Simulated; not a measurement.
**Mg on W(100): change of the work function**

Aim: the work function of W(100) at several coverages of Mg (hollow site), and the dipole that each adsorbate carries.

Program: an electronic-structure code. Level of theory: plane-wave DFT, PBE, built-in PAW. Results are calculated unless marked as measured.

### Step 1. Starting point

The cell holds 5 atoms: 5 W. Its edges and angles: a = 3.160 Å, b = 3.160 Å, c = 24.320 Å, α = 90.0°, β = 90.0°, γ = 90.0°. Vacuum lies along c.

### Step 2. The clean slab

The bare slab comes first, as the zero from which every change is counted. The two lowest layers are held at bulk places and the upper ones relax. The dipole correction removes the false field that a one-sided slab makes across the periodic vacuum, so each face gets a flat vacuum level of its own.

Input file input.yaml:

```yaml
crystal:
  lattice:
    - [3.16, 0.0, 0.0]
    - [0.0, 3.16, 0.0]
    - [0.0, 0.0, 24.32]
  atoms:
    - { symbol: W, position: [0.0, 0.0, 0.3700657895] }
    - { symbol: W, position: [0.5, 0.5, 0.4350328947] }
    - { symbol: W, position: [0.0, 0.0, 0.5] }
    - { symbol: W, position: [0.5, 0.5, 0.5649671053] }
    - { symbol: W, position: [0.0, 0.0, 0.6299342105] }
kpoints:
  mp_grid: { grid: [12, 12, 1] }
hamiltonian:
  xc: pbe
scf:
  occupations: { method: fermi_dirac, width: 0.1 }
  convergence: { dr2_threshold: 1.0e-08 }
efield:
  axis: 3
  dipole_correction: true
  ramp_position: 0.97
  ramp_width: 0.06
relax:
  f_tol: 0.02
  max_steps: 60
  constraints: [{ sites: [0, 1] }]
output:
  write_potential: true
  write_density: true
  volumetric_format: npy
```

On the command line:

```console
dft run input.yaml --threads 4 --pin off --max-ram 16384MiB --backend cpu --events-out ev --progress --plain --runs-dir out
```

Numbers of over 12 decimals in the logs are rounded to 6 here.

The program printed:

```text
Engine: dft, aarch64-unknown-linux-gnu
Pseudopotentials: kind: paw
Pseudopotential: W, paw, valence charge 14, recommended cutoff 420 eV (normal), W.paw
Functional definition: PBE
  parameter kappa = 0.804
  parameter beta = 0.066725
  exchange = pbe_x(kappa = kappa, mu = beta*pi^2/3)
  correlation = pbe_c(beta = beta)
Crystal: 5 atoms, lattice volume = 242.850 Å³
Basis set: ecut = 420 eV, 4785 PW (Γ), exchange–correlation on 48×48×360 points (8 copies of the dense FFT grid, shifted against one another)
Bands: 42, of which v1, the nominal top of the filled ones, is band 35 counted from 1 (34 counted from 0)
Symmetry: 8 space group operations
k-points: 28 of 144
Non-local potential: W, projectors of the file, l = 0: 3, l = 1: 2, l = 2: 2, l = 3: 1
PAW form: soft (Blöchl's): semilocal exchange-correlation on the pseudo side does not see the compensation charge
PAW one-centre angular grid: W, 590 points (default); XC on 64 Gauss nodes
Initial density: superposition of atomic densities (neutral atoms: chi_scale 0, normalization atom), corrected by the library's trained network
Initial wavefunctions: pseudopotential atomic-orbital guess
Functional: x = pbe(κ = 0.804, μ = 0.219515), c = pbe(β = 0.066725)
SCF iter   1: F=—  HF=-51918.951096 eV  |F-HF|=—  |Δ(HF+E_count)|=         —  Δρ=5.95e-3  dr2=2.55e-1  ethr=1.77e-3  p=0.000 e·Å  D=6.81e-15 V/Å  ΔV_dip=-0.00 eV  dr2_dipole=1.36e-7  V_vac-E_F(+/−)=4.35/4.35 eV  ⟨swp⟩=8.6  Hψ=5700  notcnv=0
efield: sawtooth ramp at fractional position 0.9700 (set: `efield.ramp_position`, or a place that a band, a saddle search or an elastic batch's reference lends), width 0.0600; the density the first Hamiltonian is built on has a dipole p = 0.000 e·Å; the dipole correction subtracts the counter field D = 6.81e-15 V/Å, which shifts the + side's vacuum level by -0.00 eV against the − side's; the planar-averaged density in the ramp window peaks in size at 1.3e-5 e/Å³
preconditioner: auto → LDOS  [metal: Δε(μ)=0.012 eV  Ē_g=4.218 eV  σ=0.100 eV  W_gap=0.03  n_scr=44 (ndim 8)  ℏωp=13.1 eV  f_vac=0.578  D(μ)=6.08/eV (n_scr^D=36)  β→1.0]
SCF iter   2: F=—  HF=-51918.934199 eV  |F-HF|=—  |Δ(HF+E_count)|=   1.69e-2  Δρ=4.40e-3  dr2=1.09e-1  ethr=3.64e-4  p=0.000 e·Å  D=4.17e-6 V/Å  ΔV_dip=-0.00 eV  dr2_dipole=3.08e-7  V_vac-E_F(+/−)=4.26/4.26 eV  ⟨swp⟩=2.3  Hψ=2028  notcnv=0
SCF iter   3: F=—  HF=-51918.923002 eV  |F-HF|=—  |Δ(HF+E_count)|=   1.12e-2  Δρ=1.09e-3  dr2=7.42e-3  ethr=1.56e-4  p=0.000 e·Å  D=2.29e-6 V/Å  ΔV_dip=-0.00 eV  dr2_dipole=1.82e-8  V_vac-E_F(+/−)=4.26/4.26 eV  ⟨swp⟩=2.0  Hψ=1782  notcnv=0
SCF iter   4: F=—  HF=-51918.923165 eV  |F-HF|=—  |Δ(HF+E_count)|=   1.63e-4  Δρ=3.17e-4  dr2=3.30e-4  ethr=1.06e-5  p=0.000 e·Å  D=1.72e-6 V/Å  ΔV_dip=-0.00 eV  dr2_dipole=1.10e-9  V_vac-E_F(+/−)=4.24/4.24 eV  ⟨swp⟩=2.3  Hψ=1596  notcnv=0
SCF iter   5: F=—  HF=-51918.923261 eV  |F-HF|=—  |Δ(HF+E_count)|=   9.64e-5  Δρ=1.24e-4  dr2=3.15e-5  ethr=4.72e-7  p=0.000 e·Å  D=1.00e-6 V/Å  ΔV_dip=-0.00 eV  dr2_dipole=1.38e-10  V_vac-E_F(+/−)=4.23/4.23 eV  ⟨swp⟩=3.1  Hψ=2006  notcnv=0
SCF iter   6: F=—  HF=-51918.923293 eV  |F-HF|=—  |Δ(HF+E_count)|=   3.16e-5  Δρ=4.17e-5  dr2=4.78e-6  ethr=4.50e-8  p=0.000 e·Å  D=1.96e-7 V/Å  ΔV_dip=-0.00 eV  dr2_dipole=5.97e-16  V_vac-E_F(+/−)=4.23/4.23 eV  ⟨swp⟩=2.6  Hψ=2033  notcnv=0
SCF iter   7: F=—  HF=-51918.923579 eV  |F-HF|=—  |Δ(HF+E_count)|=   2.87e-4  Δρ=1.09e-5  dr2=2.41e-7  ethr=6.83e-9  p=0.000 e·Å  D=5.72e-8 V/Å  ΔV_dip=-0.00 eV  dr2_dipole=9.73e-12  V_vac-E_F(+/−)=4.23/4.23 eV  ⟨swp⟩=3.0  Hψ=2273  notcnv=0
SCF iter   8: F=—  HF=-51918.923580 eV  |F-HF|=—  |Δ(HF+E_count)|=   8.23e-7  Δρ=2.94e-6  dr2=3.54e-8  ethr=3.44e-10  p=-0.000 e·Å  D=-2.19e-9 V/Å  ΔV_dip=0.00 eV  dr2_dipole=1.09e-13  V_vac-E_F(+/−)=4.23/4.23 eV  ⟨swp⟩=3.1  Hψ=2343  notcnv=0
SCF iter   9: F=-51918.923580 eV  HF=-51918.923580 eV  |F-HF|=8.37e-9  |Δ(HF+E_count)|=   5.98e-8  Δρ=8.67e-7  dr2=5.35e-9  ethr=1.43e-11  p=-0.000 e·Å  D=-1.94e-8 V/Å  ΔV_dip=0.00 eV  dr2_dipole=1.47e-12  V_vac-E_F(+/−)=4.23/4.23 eV  ⟨swp⟩=11.4  Hψ=8999  notcnv=0
SCF 1 converged in 9 iterations: F = -51918.923580 eV  dr2 = 5.35e-9
  greatest PAW one-centre occupation: 1.000 electrons in one spin orbital (limit 2), on the W atom at site 0 (counted from 0), in its partial waves of l = 0
relax step   1: F+E_penalty+E_count = -51918.92358024 eV  Δ(F+E_penalty+E_count) = +0.000e0 eV  max|allowed force component| = 1.592e0 eV/Å  Δτ_max = 0.0000 Å  (9 SCF iters, accepted)
Initial density: handed on by an earlier stage of this run
Initial wavefunctions: those handed on with the density
SCF iter   1: F=—  HF=-51918.860680 eV  |F-HF|=—  |Δ(HF+E_count)|=         —  Δρ=1.54e-2  dr2=6.16e0  ethr=3.10e-3  p=-0.000 e·Å  D=-1.58e-7 V/Å  ΔV_dip=0.00 eV  dr2_dipole=1.87e0  V_vac-E_F(+/−)=4.30/4.30 eV  ⟨swp⟩=6.5  Hψ=3751  notcnv=0
efield: sawtooth ramp at fractional position 0.9700 (set: `efield.ramp_position`, or a place that a band, a saddle search or an elastic batch's reference lends), width 0.0600; the density the first Hamiltonian is built on has a dipole p = -0.000 e·Å; the dipole correction subtracts the counter field D = -1.58e-7 V/Å, which shifts the + side's vacuum level by +0.00 eV against the − side's; the planar-averaged density in the ramp window peaks in size at 1.5e-6 e/Å³
preconditioner: auto → LDOS  [metal: Δε(μ)=0.006 eV  Ē_g=4.379 eV  σ=0.100 eV  W_gap=0.01  n_scr=44 (ndim 8)  ℏωp=13.1 eV  f_vac=0.587  D(μ)=5.24/eV (n_scr^D=14)  β→1.0]
SCF iter   2: F=—  HF=-51918.713984 eV  |F-HF|=—  |Δ(HF+E_count)|=   1.47e-1  Δρ=5.16e-3  dr2=4.47e-1  ethr=3.10e-3  p=0.010 e·Å  D=7.11e-3 V/Å  ΔV_dip=-0.17 eV  dr2_dipole=4.53e-2  V_vac-E_F(+/−)=4.02/4.20 eV  ⟨swp⟩=2.5  Hψ=1825  notcnv=0
SCF iter   3: F=—  HF=-51918.691290 eV  |F-HF|=—  |Δ(HF+E_count)|=   2.27e-2  Δρ=2.17e-3  dr2=7.74e-2  ethr=6.38e-4  p=0.001 e·Å  D=9.34e-4 V/Å  ΔV_dip=-0.02 eV  dr2_dipole=4.37e-3  V_vac-E_F(+/−)=4.21/4.23 eV  ⟨swp⟩=2.5  Hψ=1825  notcnv=0
SCF iter   4: F=—  HF=-51918.684666 eV  |F-HF|=—  |Δ(HF+E_count)|=   6.62e-3  Δρ=4.62e-4  dr2=2.96e-3  ethr=1.11e-4  p=0.004 e·Å  D=2.87e-3 V/Å  ΔV_dip=-0.07 eV  dr2_dipole=7.96e-4  V_vac-E_F(+/−)=4.16/4.23 eV  ⟨swp⟩=2.2  Hψ=1741  notcnv=0
SCF iter   5: F=—  HF=-51918.684365 eV  |F-HF|=—  |Δ(HF+E_count)|=   3.01e-4  Δρ=1.49e-4  dr2=1.60e-4  ethr=4.23e-6  p=0.004 e·Å  D=3.15e-3 V/Å  ΔV_dip=-0.08 eV  dr2_dipole=3.00e-6  V_vac-E_F(+/−)=4.15/4.23 eV  ⟨swp⟩=2.4  Hψ=1933  notcnv=0
[...]
SCF iter   6: F=—  HF=-51919.034438 eV  |F-HF|=—  |Δ(HF+E_count)|=   2.45e-6  Δρ=3.86e-5  dr2=9.60e-6  ethr=8.13e-8  p=0.007 e·Å  D=5.01e-3 V/Å  ΔV_dip=-0.12 eV  dr2_dipole=2.38e-6  V_vac-E_F(+/−)=4.13/4.25 eV  ⟨swp⟩=2.0  Hψ=1754  notcnv=0
SCF iter   7: F=—  HF=-51919.034732 eV  |F-HF|=—  |Δ(HF+E_count)|=   2.94e-4  Δρ=1.68e-5  dr2=1.14e-6  ethr=1.37e-8  p=0.006 e·Å  D=4.83e-3 V/Å  ΔV_dip=-0.12 eV  dr2_dipole=2.79e-7  V_vac-E_F(+/−)=4.13/4.25 eV  ⟨swp⟩=2.3  Hψ=1674  notcnv=0
SCF iter   8: F=—  HF=-51919.034732 eV  |F-HF|=—  |Δ(HF+E_count)|=   3.20e-7  Δρ=6.21e-6  dr2=1.03e-7  ethr=1.62e-9  p=0.006 e·Å  D=4.79e-3 V/Å  ΔV_dip=-0.12 eV  dr2_dipole=1.66e-10  V_vac-E_F(+/−)=4.13/4.25 eV  ⟨swp⟩=2.5  Hψ=1992  notcnv=0
SCF iter   9: F=—  HF=-51919.034733 eV  |F-HF|=—  |Δ(HF+E_count)|=   1.32e-7  Δρ=2.55e-6  dr2=3.68e-8  ethr=1.43e-11  p=0.006 e·Å  D=4.77e-3 V/Å  ΔV_dip=-0.12 eV  dr2_dipole=6.24e-10  V_vac-E_F(+/−)=4.13/4.25 eV  ⟨swp⟩=12.2  Hψ=9836  notcnv=0
SCF iter  10: F=-51919.034733 eV  HF=-51919.034733 eV  |F-HF|=8.15e-9  |Δ(HF+E_count)|=   8.21e-9  Δρ=7.82e-7  dr2=2.91e-9  ethr=1.43e-11  p=0.006 e·Å  D=4.77e-3 V/Å  ΔV_dip=-0.12 eV  dr2_dipole=2.47e-11  V_vac-E_F(+/−)=4.13/4.25 eV  ⟨swp⟩=9.2  Hψ=8766  notcnv=0
SCF 3 converged in 10 iterations: F = -51919.034733 eV  dr2 = 2.91e-9
relax step   3: F+E_penalty+E_count = -51919.03473260 eV  Δ(F+E_penalty+E_count) = -1.112e-1 eV  max|allowed force component| = 2.016e-1 eV/Å  Δτ_max = 0.0990 Å  (10 SCF iters, accepted)
SCF iter   1: F=—  HF=-51919.036582 eV  |F-HF|=—  |Δ(HF+E_count)|=         —  Δρ=7.31e-4  dr2=7.74e-3  ethr=3.62e-4  p=0.006 e·Å  D=4.77e-3 V/Å  ΔV_dip=-0.12 eV  dr2_dipole=1.41e-3  V_vac-E_F(+/−)=4.13/4.25 eV  ⟨swp⟩=1.9  Hψ=1723  notcnv=0
efield: sawtooth ramp at fractional position 0.9700 (set: `efield.ramp_position`, or a place that a band, a saddle search or an elastic batch's reference lends), width 0.0600; the density the first Hamiltonian is built on has a dipole p = 0.006 e·Å; the dipole correction subtracts the counter field D = 4.77e-3 V/Å, which shifts the + side's vacuum level by -0.12 eV against the − side's; the planar-averaged density in the ramp window peaks in size at 2.1e-6 e/Å³
preconditioner: auto → LDOS  [metal: Δε(μ)=0.017 eV  Ē_g=4.256 eV  σ=0.100 eV  W_gap=0.04  n_scr=44 (ndim 8)  ℏωp=13.1 eV  f_vac=0.581  D(μ)=6.09/eV (n_scr^D=36)  β→1.0]
SCF iter   2: F=—  HF=-51919.036463 eV  |F-HF|=—  |Δ(HF+E_count)|=   1.19e-4  Δρ=4.41e-4  dr2=2.28e-3  ethr=1.11e-5  p=0.006 e·Å  D=4.44e-3 V/Å  ΔV_dip=-0.11 eV  dr2_dipole=2.62e-5  V_vac-E_F(+/−)=4.14/4.25 eV  ⟨swp⟩=2.0  Hψ=1771  notcnv=0
SCF iter   3: F=—  HF=-51919.036284 eV  |F-HF|=—  |Δ(HF+E_count)|=   1.79e-4  Δρ=1.27e-4  dr2=1.73e-4  ethr=3.26e-6  p=0.006 e·Å  D=4.65e-3 V/Å  ΔV_dip=-0.11 eV  dr2_dipole=2.42e-8  V_vac-E_F(+/−)=4.14/4.25 eV  ⟨swp⟩=2.1  Hψ=1634  notcnv=0
SCF iter   4: F=—  HF=-51919.036259 eV  |F-HF|=—  |Δ(HF+E_count)|=   2.49e-5  Δρ=2.81e-5  dr2=2.75e-6  ethr=2.47e-7  p=0.006 e·Å  D=4.59e-3 V/Å  ΔV_dip=-0.11 eV  dr2_dipole=2.07e-8  V_vac-E_F(+/−)=4.14/4.25 eV  ⟨swp⟩=3.1  Hψ=1945  notcnv=0
SCF iter   5: F=—  HF=-51919.036537 eV  |F-HF|=—  |Δ(HF+E_count)|=   2.78e-4  Δρ=1.20e-5  dr2=5.50e-7  ethr=3.93e-9  p=0.006 e·Å  D=4.56e-3 V/Å  ΔV_dip=-0.11 eV  dr2_dipole=7.15e-9  V_vac-E_F(+/−)=4.14/4.25 eV  ⟨swp⟩=2.9  Hψ=2276  notcnv=0
SCF iter   6: F=—  HF=-51919.036538 eV  |F-HF|=—  |Δ(HF+E_count)|=   4.48e-7  Δρ=5.04e-6  dr2=1.34e-7  ethr=7.85e-10  p=0.006 e·Å  D=4.56e-3 V/Å  ΔV_dip=-0.11 eV  dr2_dipole=2.24e-9  V_vac-E_F(+/−)=4.14/4.25 eV  ⟨swp⟩=2.3  Hψ=1805  notcnv=0
SCF iter   7: F=—  HF=-51919.036538 eV  |F-HF|=—  |Δ(HF+E_count)|=   1.56e-7  Δρ=1.69e-6  dr2=1.86e-8  ethr=1.91e-10  p=0.006 e·Å  D=4.56e-3 V/Å  ΔV_dip=-0.11 eV  dr2_dipole=2.72e-10  V_vac-E_F(+/−)=4.14/4.25 eV  ⟨swp⟩=2.4  Hψ=1669  notcnv=0
SCF iter   8: F=-51919.036538 eV  HF=-51919.036538 eV  |F-HF|=9.17e-10  |Δ(HF+E_count)|=   2.06e-8  Δρ=2.85e-7  dr2=4.76e-10  ethr=1.43e-11  p=0.006 e·Å  D=4.56e-3 V/Å  ΔV_dip=-0.11 eV  dr2_dipole=4.89e-11  V_vac-E_F(+/−)=4.14/4.25 eV  ⟨swp⟩=11.2  Hψ=8810  notcnv=0
SCF 4 converged in 8 iterations: F = -51919.036538 eV  dr2 = 4.76e-10
relax step   4: F+E_penalty+E_count = -51919.03653794 eV  Δ(F+E_penalty+E_count) = -1.805e-3 eV  max|allowed force component| = 1.013e-2 eV/Å  Δτ_max = 0.0132 Å  (8 SCF iters, accepted)
NSCF: frozen V_eff on 28 k-points
the band table was solved once a step of the walk had ended and its energy, with any forces and stress, was formed, with the checks that follow a solve (5706 applications of the Hamiltonian). They found nothing against the state; the energy, forces and stress were not computed again (output.eigenvalues in the input reference)
WARN: The output density's exchange-correlation potential varies sharply where the density is thin. Do not read a vacuum level from v_tot or v_xc, or from such a field of the output density. On a cell that repeats whose density bears no net charge and no dipole along the vacuum's axis use v_es (v_loc + v_h of the components); under efield.dipole_correction with no amplitude use v_es + v_field, which holds any externa [...]
SCF converged after 8 iterations
Free energy (F): -51919.036538 eV
Harris-Foulkes:  -51919.036538 eV  (|F-HF|=9.17e-10)
Internal energy: -51918.841452 eV  (E = F + TS)
E sigma→0 (E₀):  -51918.938995 eV
Entropy (-TS):   -0.195086 eV (-39.017 meV/atom)
Fermi energy:    4.625999 eV
Dipole field:    D = 0.004553 V/Å  (p = 0.006111 e·Å, saw-weighted, corrected)
Work function:   Φ+ = 4.1402 eV   Φ− = 4.2509 eV
Levels:          The Fermi level and band energies are counted from a zero that moves with the ramp; work functions are not
--- Per-component energies (eV) ---
  E_band       = -1645.874117
  E_kinetic    = 2239.392053
  E_local      = -86026.431704  (includes V_loc(G=0)·N_el)
  E_nonlocal   = 8.030762
  E_hartree    = 41971.393780
  E_xc         = -1327.462600
  E_vxc        = -1184.410986  (∫ρ·V_xc dr)
  E_paw        = -42812.968297  (= ΣΔE_a)
  E_vpaw       = -625.239658  (= ΣTr[D̂ρ^β])
  E_aug_tail   = -0.000292  (compensation charges beyond the density's cutoff)
  E_efield     = 0.000014  (sawtooth field / dipole correction)
  E_vefield    = 0.001484  (∫n·V_field dr)
  E_ewald      = 34029.204834
  E_smearing   = -0.195086  (= −TS)
  E_closure    = -0.000000  (closes the sum)
  Σ components = -51919.036538   (vs F -51919.036538, Δ=0.00e0)
--- Forces (eV/Å), atoms counted from 1 ---
  atom   1  W      0.00000000    -0.00000000     1.17619827
  atom   2  W     -0.00000000     0.00000000    -1.16365842
  atom   3  W      0.00000000     0.00000000     0.00643896
  atom   4  W     -0.00000000     0.00000000    -0.00883341
  atom   5  W     -0.00000000     0.00000000    -0.01013391
  max |Σ_I F_I| component: 1.15e-5 eV/Å
--- Band table (eV; the first three rows and the last of 28) ---
  k-point 0: bands = [... 31 lower, 3.9668, 3.9668, 4.2629, 4.3964, 4.5526, 4.7209, 4.7256, 4.7256, ... 3 higher]
  k-point 1: bands = [... 31 lower, 3.9951, 4.0760, 4.0848, 4.3099, 4.4402, 4.6657, 5.2346, 5.2855, ... 3 higher]
  k-point 2: bands = [... 31 lower, 3.8308, 3.8974, 3.9275, 4.0569, 4.7980, 5.0730, 5.4757, 5.6383, ... 3 higher]
  k-point 27: bands = [... 31 lower, 3.6812, 3.6812, 6.3929, 6.3929, 6.4506, 6.5904, 7.0051, 7.0051, ... 3 higher]
--- Relaxed structure (4 steps of the walk, 3 accepted, 0 SCFs on fresh bases) ---
  F+E_penalty+E_count = -51919.03653794 eV   max|allowed force component| = 1.013e-2 eV/Å
  atoms:
    - { symbol: W, position: [0.0, 0.0, 0.3700657895] }
    - { symbol: W, position: [0.500000, 0.500000, 0.435033] }
    - { symbol: W, position: [0, 0, 0.499966] }
    - { symbol: W, position: [0.500000, 0.500000, 0.567590] }
    - { symbol: W, position: [-5.274927382685451e-18, 0, 0.626407] }
```

Elapsed: 31 s, on 4 threads of Arm Neoverse V1, shared host; peak memory 0.62 GiB; 2 min of CPU time.

Relaxation path:

| step | energy less that of the first step (eV) | largest force component (eV/Å) |
| --- | --- | --- |
| 1 | 0.0000 | 1.5923 |
| 2 | 0.2389 | 2.9711 |
| 3 | -0.1112 | 0.2016 |
| 4 | -0.1130 | 0.0101 |

Relaxation step 2 was tried and not accepted.

The run keeps the 8 symmetry operations that it works with, so distortions that break them were not tested.

The atoms that moved most (Å):

| atom | dx | dy | dz | length |
| --- | --- | --- | --- | --- |
| W5 | 0.000 | 0.000 | -0.086 | 0.086 |
| W4 | 0.000 | 0.000 | 0.064 | 0.064 |

The relaxed structure:

```xyz
5
Lattice="3.1600 0.0000 0.0000 0.0000 3.1600 0.0000 0.0000 0.0000 24.3200" Properties=species:S:1:pos:R:3
W     0.0000    0.0000    9.0000
W     1.5800    1.5800   10.5800
W     0.0000    0.0000   12.1592
W     1.5800    1.5800   13.8038
W     0.0000    0.0000   15.2342
```

Numbers from this step:

```
energy at zero smearing        : -51918.9390 eV
work function, upper face      : 4.140 eV
work function, lower face      : 4.251 eV
dipole along the normal        : 0.006111 e·Å
step between the vacuum levels : -0.1107 eV
```

Running mean over 1.58 Å of the planar mean; the ramp of the sawtooth is left out. The electron's electrostatic potential energy less the Fermi level by z:

| z (Å) | electron's electrostatic potential energy less the Fermi level (eV) |
| --- | --- |
| 3.0 | 4.25 |
| 3.5 | 4.25 |
| 4.0 | 4.25 |
| 4.5 | 4.25 |
| 5.0 | 4.24 |
| 5.5 | 4.22 |
| 6.0 | 4.16 |
| 6.5 | 3.97 |
| 7.0 | 3.41 |
| 7.5 | 1.68 |
| 8.0 | -2.58 |
| 8.5 | -8.00 |
| 9.0 | -11.3 |
| 9.5 | -12.2 |
| 10.0 | -12.4 |
| 10.5 | -12.5 |
| 11.0 | -12.6 |
| 11.5 | -12.7 |
| 12.0 | -12.6 |
| 12.5 | -12.2 |
| 13.0 | -12.0 |
| 13.5 | -12.4 |
| 14.0 | -13.4 |
| 14.5 | -13.9 |
| 15.0 | -13.0 |
| 15.5 | -10.2 |
| 16.0 | -5.21 |
| 16.5 | -0.0115 |
| 17.0 | 2.77 |
| 17.5 | 3.68 |
| 18.0 | 3.99 |
| 18.5 | 4.09 |
| 19.0 | 4.12 |
| 19.5 | 4.13 |
| 20.0 | 4.14 |
| 20.5 | 4.14 |
| 21.0 | 4.14 |

The relaxation took 4 steps and lowered the energy by 0.11 eV; the largest force on the free atoms ends at 0.010 eV/Å.

The work function of the upper face is 4.14 eV.

(Continued in part 2 of 4.)

[Logs are printed without paths, hosts, clocks, repeated set-up lines and the standing remarks that a program may print on its own settings, such as how far it seeks lower states.]

[Hosts, paths, dates, database ids (printed as entryN), source tags and the programs' standing remarks are cut or masked in the printed files.]

[Maps of the electrostatic potential energy from the program leave out the sawtooth potential of an applied field or a dipole correction, so their vacuum need not be flat; planar profiles and work functions include it.]
